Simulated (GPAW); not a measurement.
## InAs (honeycomb monolayer): G0W0 on several meshes in GPAW

How does the mesh move the gap of InAs (honeycomb monolayer)?

Program: GPAW 26.7.0. Level of theory: PBE and many-body steps on it, plane waves. Results are calculated unless marked as measured.

### 1. The starting structure

The cell holds 2 atoms: 1 In and 1 As. Cell: a = 4.350 Å, b = 4.350 Å, c = 11.400 Å, α = 90.0°, β = 90.0°, γ = 120.0°. Vacuum lies along c.

As a file:

```cif
data_structure
_symmetry_space_group_name_H-M 'P 1'
_symmetry_Int_Tables_number 1
_cell_length_a 4.3500
_cell_length_b 4.3500
_cell_length_c 11.4000
_cell_angle_alpha 90.000
_cell_angle_beta 90.000
_cell_angle_gamma 120.000
_cell_volume 186.81
loop_
_atom_site_label
_atom_site_type_symbol
_atom_site_fract_x
_atom_site_fract_y
_atom_site_fract_z
_atom_site_occupancy
In1 In 0.33333 0.66667 0.47063 1
As2 As 0.66667 0.33333 0.52939 1
```

The structure was relaxed with PBE. The runs that relaxed it are not among those shown.

### 2. Empty states on the mesh, 6×6×1 mesh, 313 bands

This step: GPAW 26.7.0; DFT, PBE, plane waves, PAW.

The sums over transitions need many empty states on a uniform mesh; this step solves for them.

Contents of run.py:

```python
import json
import numpy as np
from gpaw.mpi import world
from gpaw import GPAW

calc = GPAW('gs.gpw').fixed_density(kpts={'size': (6, 6, 1), 'gamma': True},
    parallel={'domain': 1, 'band': 1},
    txt='nscf.txt')
calc.diagonalize_full_hamiltonian(nbands=313)
calc.write('full.gpw', mode='all')
res = {}
kpts = calc.get_ibz_k_points()
res['kpts'] = kpts
res['eigenvalues'] = [calc.get_eigenvalues(kpt=k) for k in range(len(kpts))]
res['n_electrons'] = calc.get_number_of_electrons()

if world.rank == 0:
    with open('result.json', 'w') as f:
        json.dump(res, f, default=lambda x: x.tolist())
```

Run with:

```console
mpirun -n 4 gpaw python run.py
```

Numbers of over 12 decimals in the logs are rounded to 6 here.

What it wrote:

```text
Diagonalizing LCAO Hamiltonian
Converting LCAO to pw mode
convergence criteria:
- Maximum integral of absolute [eigenst]ate change: 4e-08 eV^2 / valence electron
maximum number of iterations: 100

SCF iterations
|iter     |     time |      energy | eigst |  dens |
|iter:   1|  |             | +0.68 |       |
|iter:   2|  |             | -0.01 |       |
|iter:   3|  |             | -0.56 |       |
[...]
|iter:   8|  |             | -6.06 |       |
|iter:   9|  |             | -6.91 |       |
|iter:  10|  |             | -7.81c|       |
SCF steps: 10
  __  _  _
 | _ |_)|_||  |
 |__||  | ||/\| - 26.7.0

Input parameters:
  mode=PW(ecut=450.000000),
  convergence={'density': 1e-06, 'bands': -3},
  gpts=array([24, 24, 56]),
  kpts=MonkhorstPack(size=(6, 6, 1), gamma=True),
  maxiter=100,
  nbands=16,
  occupations=Occupations(name='fermi-dirac', width=0.001, fixmagmom=False),
  parallel={'domain': 1, 'band': 1},
  xc=XC(name='PBE')
Matrix size: 4077x4077
# Writing to full.gpw (mode='all')
  [... matrices ...]

timing:  # [seconds]
  Total: 126.649  # ━━━━━━━━━━━━━━━━━━━━━━━━━━━━━━━━━━━━━━━━━━━━━━━━━━━━━━━━━
```

Wall time 2.2 min (4 MPI ranks of Arm Neoverse V1, shared host); peak memory 5.3 GiB; 8.7 min of CPU time.

This step gave:

```
gap                                                           : 0.8197 eV
k of the valence top                                          : 0, 0, 0
k of the conduction bottom                                    : 0, 0, 0
least direct gap                                              : 0.8197 eV
k points computed                                             : 7
lowest point of the top converged band, above the valence top : 78.3839 eV
```

On this mesh the gap is 0.820 eV.

### 3. 6×6×1

G0W0 replaces the xc potential by the self-energy, built once from these orbitals. Only a window of levels is corrected, while the sums run over the empty bands that the input names.

This step: G0W0 on PBE, plane waves, PAW.

Contents of run.py:

```python
import json
import numpy as np
from gpaw.mpi import world
from gpaw.response.g0w0 import G0W0

gw = G0W0('full.gpw',
    filename='gw',
    kpts=[0],
    bands=(7, 11),
    ecut=24,
    nbands=49,
    truncation='2D',
    integrate_gamma='sphere',
    q0_correction=True,
    frequencies={'type': 'nonlinear', 'domega0': 0.15, 'omega2': 15.0},
    eta=0.1,
    nblocksmax=True)
gw.calculate()
res = {mode: {k: v for k, v in r.items() if k != 'sigma_eskwn'}
       for mode, r in gw.all_results.items()}

if world.rank == 0:
    with open('result.json', 'w') as f:
        json.dump(res, f, default=lambda x: x.tolist())
```

Run with:

```console
mpirun -n 4 gpaw python run.py
```

What it wrote:

```text
Using integrator: PointIntegrator
NonLinearFrequencyDescriptor(from 0.000 to 36.387 eV, 122 points)
Nonperiodic BCs:  [False False  True]
Using integrator: PointIntegrator
NonLinearFrequencyDescriptor(from 0.000 to 36.387 eV, 122 points)
Nonperiodic BCs:  [False False  True]
Applying analytical 2D correction to W:
    Evaluating Gamma point contribution to W on a 17x17x1 grid
  ___  _ _ _
 |   || | | |
 | | || | | |
 |__ ||_____|
 |___|

BZ k-points: Symmetries present (total): 6

  [... matrices ...]
36 k-points: 6 x 6 x 1 Monkhorst-Pack grid + [1/12,1/12,0.000000]
7 k-points in the irreducible part of the Brillouin zone
       k-points in crystal coordinates                weights
   0:     0.00000000    0.00000000    0.00000000          1/36
   1:     0.16666667    0.00000000    0.00000000          6/36
   2:     0.33333333   -0.16666667    0.00000000          6/36
   3:     0.33333333    0.00000000    0.00000000          6/36
   4:     0.33333333    0.33333333    0.00000000          2/36
   5:     0.50000000    0.33333333    0.00000000         12/36
   6:     0.50000000    0.50000000    0.00000000          3/36

Distributing spins, k-points and bands (1 x 1 x 4) over 1 process
Number of blocks: 4

Quasi particle states:
k-points (IBZ indices): [0]
Band range: (7, 11)
  [... matrices ...]
Computational parameters:
Plane wave cut-off: 24 eV
Number of bands: 49
Coulomb cutoff: 2D
Broadening: 0.1 eV

fxc modes: GW
Kernel: RPA
Using full-frequency real axis integration
Summing all q:

Calculating screened Coulomb potential
2D Coulomb truncation
NonLinearFrequencyDescriptor(from 0.000 to 36.387 eV, 122 points)
Removing empty qpoint cache files...

Calculating chi0 body with:
    Ground state adapter containing:
    Number of spins: 1
    Number of kpoints: 36
    Number of irreducible kpoints: 7
    Number of completely occupied states: 9
    Number of partially occupied states: 9
    Occupied states memory: 4.4296875 M / cpu

    Linear response parametrization:
    q_c: [1.3877787807814457e-17, 1.3877787807814457e-17, 0.0]
    Number of frequency points: 122
    Planewave cutoff: 24.0
    Number of bands: 49
    Number of planewaves: 51
    Broadening (eta): 0.1
    comm.size: 4
    kncomm.size: 1
    blockcomm.size: 4

    Memory estimate of potentially large arrays:
        chi0_wGG: 1.210487 M / cpu
Integrating chi0 body.

Symmetries of q_c:
    Direct symmetries (Uq -> q): 6
    Indirect symmetries (TUq -> q): 6
In total 12 allowed symmetries.

  [... matrices ...]
7 groups of equivalent kpoints. 80.555556% reduction.

Integral kind: spectral function
Integrating chi0 head and wings.

Symmetries of q_c:
    Direct symmetries (Uq -> q): 6
    Indirect symmetries (TUq -> q): 6
In total 12 allowed symmetries.

  [... matrices ...]
7 groups of equivalent kpoints. 80.555556% reduction.

Integral kind: spectral function wings

Calculating chi0 body with:
    Ground state adapter containing:
    Number of spins: 1
    Number of kpoints: 36
    Number of irreducible kpoints: 7
    Number of completely occupied states: 9
    Number of partially occupied states: 9
    Occupied states memory: 4.4296875 M / cpu

[... the further q-points ...]

Results:
f:      Occupation numbers
eps:     KS-eigenvalues [eV]
vxc:     KS vxc [eV]
exx:     Exact exchange [eV]
sigma:   Self-energies [eV]
dsigma:  Self-energy derivatives
Z:       Renormalization factors
qp:      QP-energies [eV]

k-point 0 (0): (0.000, 0.000, 0.000)                GW
band       f     eps     vxc     exx   sigma  dsigma       Z      qp
                                                                   GW
   7   1.000  -2.245 -14.487 -16.015   1.629  -0.464   0.683  -2.176
   8   1.000  -2.245 -14.487 -16.015   1.629  -0.464   0.683  -2.176
   9   0.000  -1.425 -12.837  -9.749  -1.788  -0.472   0.679  -0.542
  10   0.000   1.019  -6.618  -3.760  -2.264  -0.489   0.671   1.418
```

Wall time 19 s (4 MPI ranks); peak memory 1.5 GiB.

This step gave:

```yaml
g0w0_gap_on_the_points_computed: 1.634 eV
least_direct_g0w0_gap_on_the_computed_points: 1.634 eV
z_at_the_valence_top: 0.6830
z_at_the_conduction_bottom: 0.6793
starting_gap_on_the_mesh: 0.8197 eV
k_of_the_valence_top: 0, 0, 0
k_of_the_conduction_bottom: 0, 0, 0
```

The gap on the mesh goes from 0.82 eV to 1.63 eV, a correction of +0.81 eV.

### 4. Empty states on the mesh, 9×9×1 mesh, 59 bands

This step: DFT, PBE, plane waves, PAW.

Contents of run.py:

```python
import json
import numpy as np
from gpaw.mpi import world
from gpaw import GPAW

calc = GPAW('gs.gpw').fixed_density(kpts={'size': (9, 9, 1), 'gamma': True},
    nbands=68,
    convergence={'bands': 59},
    txt='nscf.txt')
calc.write('full.gpw', mode='all')
res = {}
kpts = calc.get_ibz_k_points()
res['kpts'] = kpts
res['eigenvalues'] = [calc.get_eigenvalues(kpt=k) for k in range(len(kpts))]
res['n_electrons'] = calc.get_number_of_electrons()

if world.rank == 0:
    with open('result.json', 'w') as f:
        json.dump(res, f, default=lambda x: x.tolist())
```

Run with:

```console
mpirun -n 4 gpaw python run.py
```

What it wrote:

```text
Diagonalizing LCAO Hamiltonian
Converting LCAO to pw mode
convergence criteria:
- Maximum integral of absolute [eigenst]ate change: 4e-08 eV^2 / valence electron
maximum number of iterations: 100

SCF iterations
|iter     |     time |      energy | eigst |  dens |
|iter:   1|  |             | +3.83 |       |
|iter:   2|  |             | +2.42 |       |
|iter:   3|  |             | +1.28 |       |
[...]
|iter:  12|  |             | -6.98 |       |
|iter:  13|  |             | -7.37 |       |
|iter:  14|  |             | -7.84c|       |
SCF steps: 14
  __  _  _
 | _ |_)|_||  |
 |__||  | ||/\| - 26.7.0

Input parameters:
  mode=PW(ecut=450.000000),
  convergence={'bands': 59},
  gpts=array([24, 24, 56]),
  kpts=MonkhorstPack(size=(9, 9, 1), gamma=True),
  maxiter=100,
  nbands=68,
  occupations=Occupations(name='fermi-dirac', width=0.001, fixmagmom=False),
  parallel={},
  xc=XC(name='PBE')
# Writing to full.gpw (mode='all')
  [... matrices ...]

timing:  # [seconds]
  Total: 0.043  # ━━━━━━━━━━━━━━━━━━━━━━━━━━━━━━━━━━━━━━━━━━━━━━━━━━━━━━━━━━━
```

Elapsed: 22 s, on 4 MPI ranks; peak memory 0.87 GiB.

Numbers from this step:

```yaml
gap: 0.8197 eV
k_of_the_valence_top: 0, 0, 0
k_of_the_conduction_bottom: 0, 0, 0
least_direct_gap: 0.8197 eV
k_points_computed: 12
lowest_point_of_the_top_converged_band_above_the_valence_top: 23.79 eV
```

On this mesh the gap is 0.820 eV.

### 5. 9×9×1

This step: G0W0 on PBE, plane waves, PAW.

Contents of run.py:

```python
import json
import numpy as np
from gpaw.mpi import world
from gpaw.response.g0w0 import G0W0

gw = G0W0('full.gpw',
    filename='gw',
    kpts=[0],
    bands=(7, 11),
    ecut=24,
    nbands=49,
    truncation='2D',
    integrate_gamma='sphere',
    q0_correction=True,
    frequencies={'type': 'nonlinear', 'domega0': 0.15, 'omega2': 15.0},
    eta=0.1,
    nblocksmax=True)
gw.calculate()
res = {mode: {k: v for k, v in r.items() if k != 'sigma_eskwn'}
       for mode, r in gw.all_results.items()}

if world.rank == 0:
    with open('result.json', 'w') as f:
        json.dump(res, f, default=lambda x: x.tolist())
```

Run with:

```console
mpirun -n 4 gpaw python run.py
```

What it wrote:

```text
Using integrator: PointIntegrator
NonLinearFrequencyDescriptor(from 0.000 to 36.995 eV, 123 points)
Nonperiodic BCs:  [False False  True]
Using integrator: PointIntegrator
NonLinearFrequencyDescriptor(from 0.000 to 36.995 eV, 123 points)
Nonperiodic BCs:  [False False  True]
Applying analytical 2D correction to W:
    Evaluating Gamma point contribution to W on a 11x11x1 grid
  ___  _ _ _
 |   || | | |
 | | || | | |
 |__ ||_____|
 |___|

BZ k-points: Symmetries present (total): 6

  [... matrices ...]
81 k-points: 9 x 9 x 1 Monkhorst-Pack grid
12 k-points in the irreducible part of the Brillouin zone
       k-points in crystal coordinates                weights
   0:     0.00000000    0.00000000    0.00000000          1/81
   1:     0.11111111    0.00000000    0.00000000          6/81
   2:     0.22222222   -0.11111111    0.00000000          6/81
[...]
9:     0.44444444    0.00000000    0.00000000          6/81
          ...
  11:     0.44444444    0.44444444    0.00000000          6/81

Distributing spins, k-points and bands (1 x 1 x 4) over 1 process
Number of blocks: 4

Quasi particle states:
k-points (IBZ indices): [0]
Band range: (7, 11)
  [... matrices ...]
Computational parameters:
Plane wave cut-off: 24 eV
Number of bands: 49
Coulomb cutoff: 2D
Broadening: 0.1 eV

fxc modes: GW
Kernel: RPA
Using full-frequency real axis integration
Summing all q:

Calculating screened Coulomb potential
2D Coulomb truncation
NonLinearFrequencyDescriptor(from 0.000 to 36.995 eV, 123 points)
Removing empty qpoint cache files...

Calculating chi0 body with:
    Ground state adapter containing:
    Number of spins: 1
    Number of kpoints: 81
    Number of irreducible kpoints: 12
    Number of completely occupied states: 9
    Number of partially occupied states: 9
    Occupied states memory: 4.4296875 M / cpu

    Linear response parametrization:
    q_c: [0.0, 0.0, 0.0]
    Number of frequency points: 123
    Planewave cutoff: 24.0
    Number of bands: 49
    Number of planewaves: 51
    Broadening (eta): 0.1
    comm.size: 4
    kncomm.size: 1
    blockcomm.size: 4

    Memory estimate of potentially large arrays:
        chi0_wGG: 1.220409 M / cpu
Integrating chi0 body.

Symmetries of q_c:
    Direct symmetries (Uq -> q): 6
    Indirect symmetries (TUq -> q): 6
In total 12 allowed symmetries.

  [... matrices ...]
12 groups of equivalent kpoints. 85.185185% reduction.

Integral kind: spectral function
Integrating chi0 head and wings.

Symmetries of q_c:
    Direct symmetries (Uq -> q): 6
    Indirect symmetries (TUq -> q): 6
In total 12 allowed symmetries.

  [... matrices ...]
12 groups of equivalent kpoints. 85.185185% reduction.

Integral kind: spectral function wings

Calculating chi0 body with:
    Ground state adapter containing:
    Number of spins: 1
    Number of kpoints: 81
    Number of irreducible kpoints: 12
    Number of completely occupied states: 9
    Number of partially occupied states: 9
    Occupied states memory: 4.4296875 M / cpu

[... the further q-points ...]

Results:
f:      Occupation numbers
eps:     KS-eigenvalues [eV]
vxc:     KS vxc [eV]
exx:     Exact exchange [eV]
sigma:   Self-energies [eV]
dsigma:  Self-energy derivatives
Z:       Renormalization factors
qp:      QP-energies [eV]

k-point 0 (0): (0.000, 0.000, 0.000)                GW
band       f     eps     vxc     exx   sigma  dsigma       Z      qp
                                                                   GW
   7   1.000  -2.245 -14.487 -15.910   1.522  -0.429   0.700  -2.176
   8   1.000  -2.245 -14.487 -15.910   1.522  -0.429   0.700  -2.176
   9   0.000  -1.425 -12.837  -9.924  -1.602  -0.418   0.705  -0.501
  10   0.000   1.019  -6.618  -3.764  -2.193  -0.425   0.702   1.483
```

The job ended after 53 s (4 MPI ranks; peak memory 1.9 GiB).

This step gave:

```
G0W0 gap on the points computed              : 1.675 eV
least direct G0W0 gap on the computed points : 1.675 eV
Z at the valence top                         : 0.7000
Z at the conduction bottom                   : 0.7052
starting gap on the mesh                     : 0.8197 eV
k of the valence top                         : 0, 0, 0
k of the conduction bottom                   : 0, 0, 0
```

Against G0W0 in GPAW (6×6×1 mesh, 49 bands, screening to 24 eV, full frequency, Hilbert transform), the gap moves by +0.041 eV.

### 6. The runs together

Times are wall times on 4 MPI ranks of Arm Neoverse V1, shared host, good to a factor of about two.

```csv
run,mesh,bands,screening cutoff (eV),DFT gap (eV),gap on the mesh (eV),direct (eV),time
6×6×1,6×6×1,49,24,0.820,1.634,1.634,19 s
9×9×1,9×9×1,49,24,0.820,1.675,1.675,53 s
```

### 7. Outcome

```
6×6×1        : 1.634 eV
9×9×1        : 1.675 eV
known limits : not at the basis limit; no spin-orbit coupling
```

9×9×1: +0.041 eV against 6×6×1. Bands and cutoff are finite, so the gap is not at the basis limit. The miss can reach some tenths of an eV and take either sign; the mesh is an error of its own. These stock PAW sets were not made for GW; the filled d or f shell of As lies in the frozen core, which bears on start and correction. In the G0W0 runs levels were corrected at 1 k point alone, so a gap called «on the mesh» is the least over those, and an edge elsewhere would be missed. Mesh or cutoff lie under what a gap needs, so these runs test behaviour and cost; their gaps are not to be quoted. The many-body steps are scalar-relativistic: spin-orbit coupling is not in them.

[Paths, hosts, dates, memory and timing lines, banners, echoed tables and standing remarks are left out of the program output.]

[Logs are printed without paths, hosts, clocks, repeated set-up lines and the standing remarks that a program may print on its own settings, such as how far it seeks lower states.]

[Runs of the session that timed out or met a known fault of the program may be left out.]

[Hosts, paths, dates, database ids (printed as entryN), source tags and the programs' standing remarks are cut or masked in the printed files.]
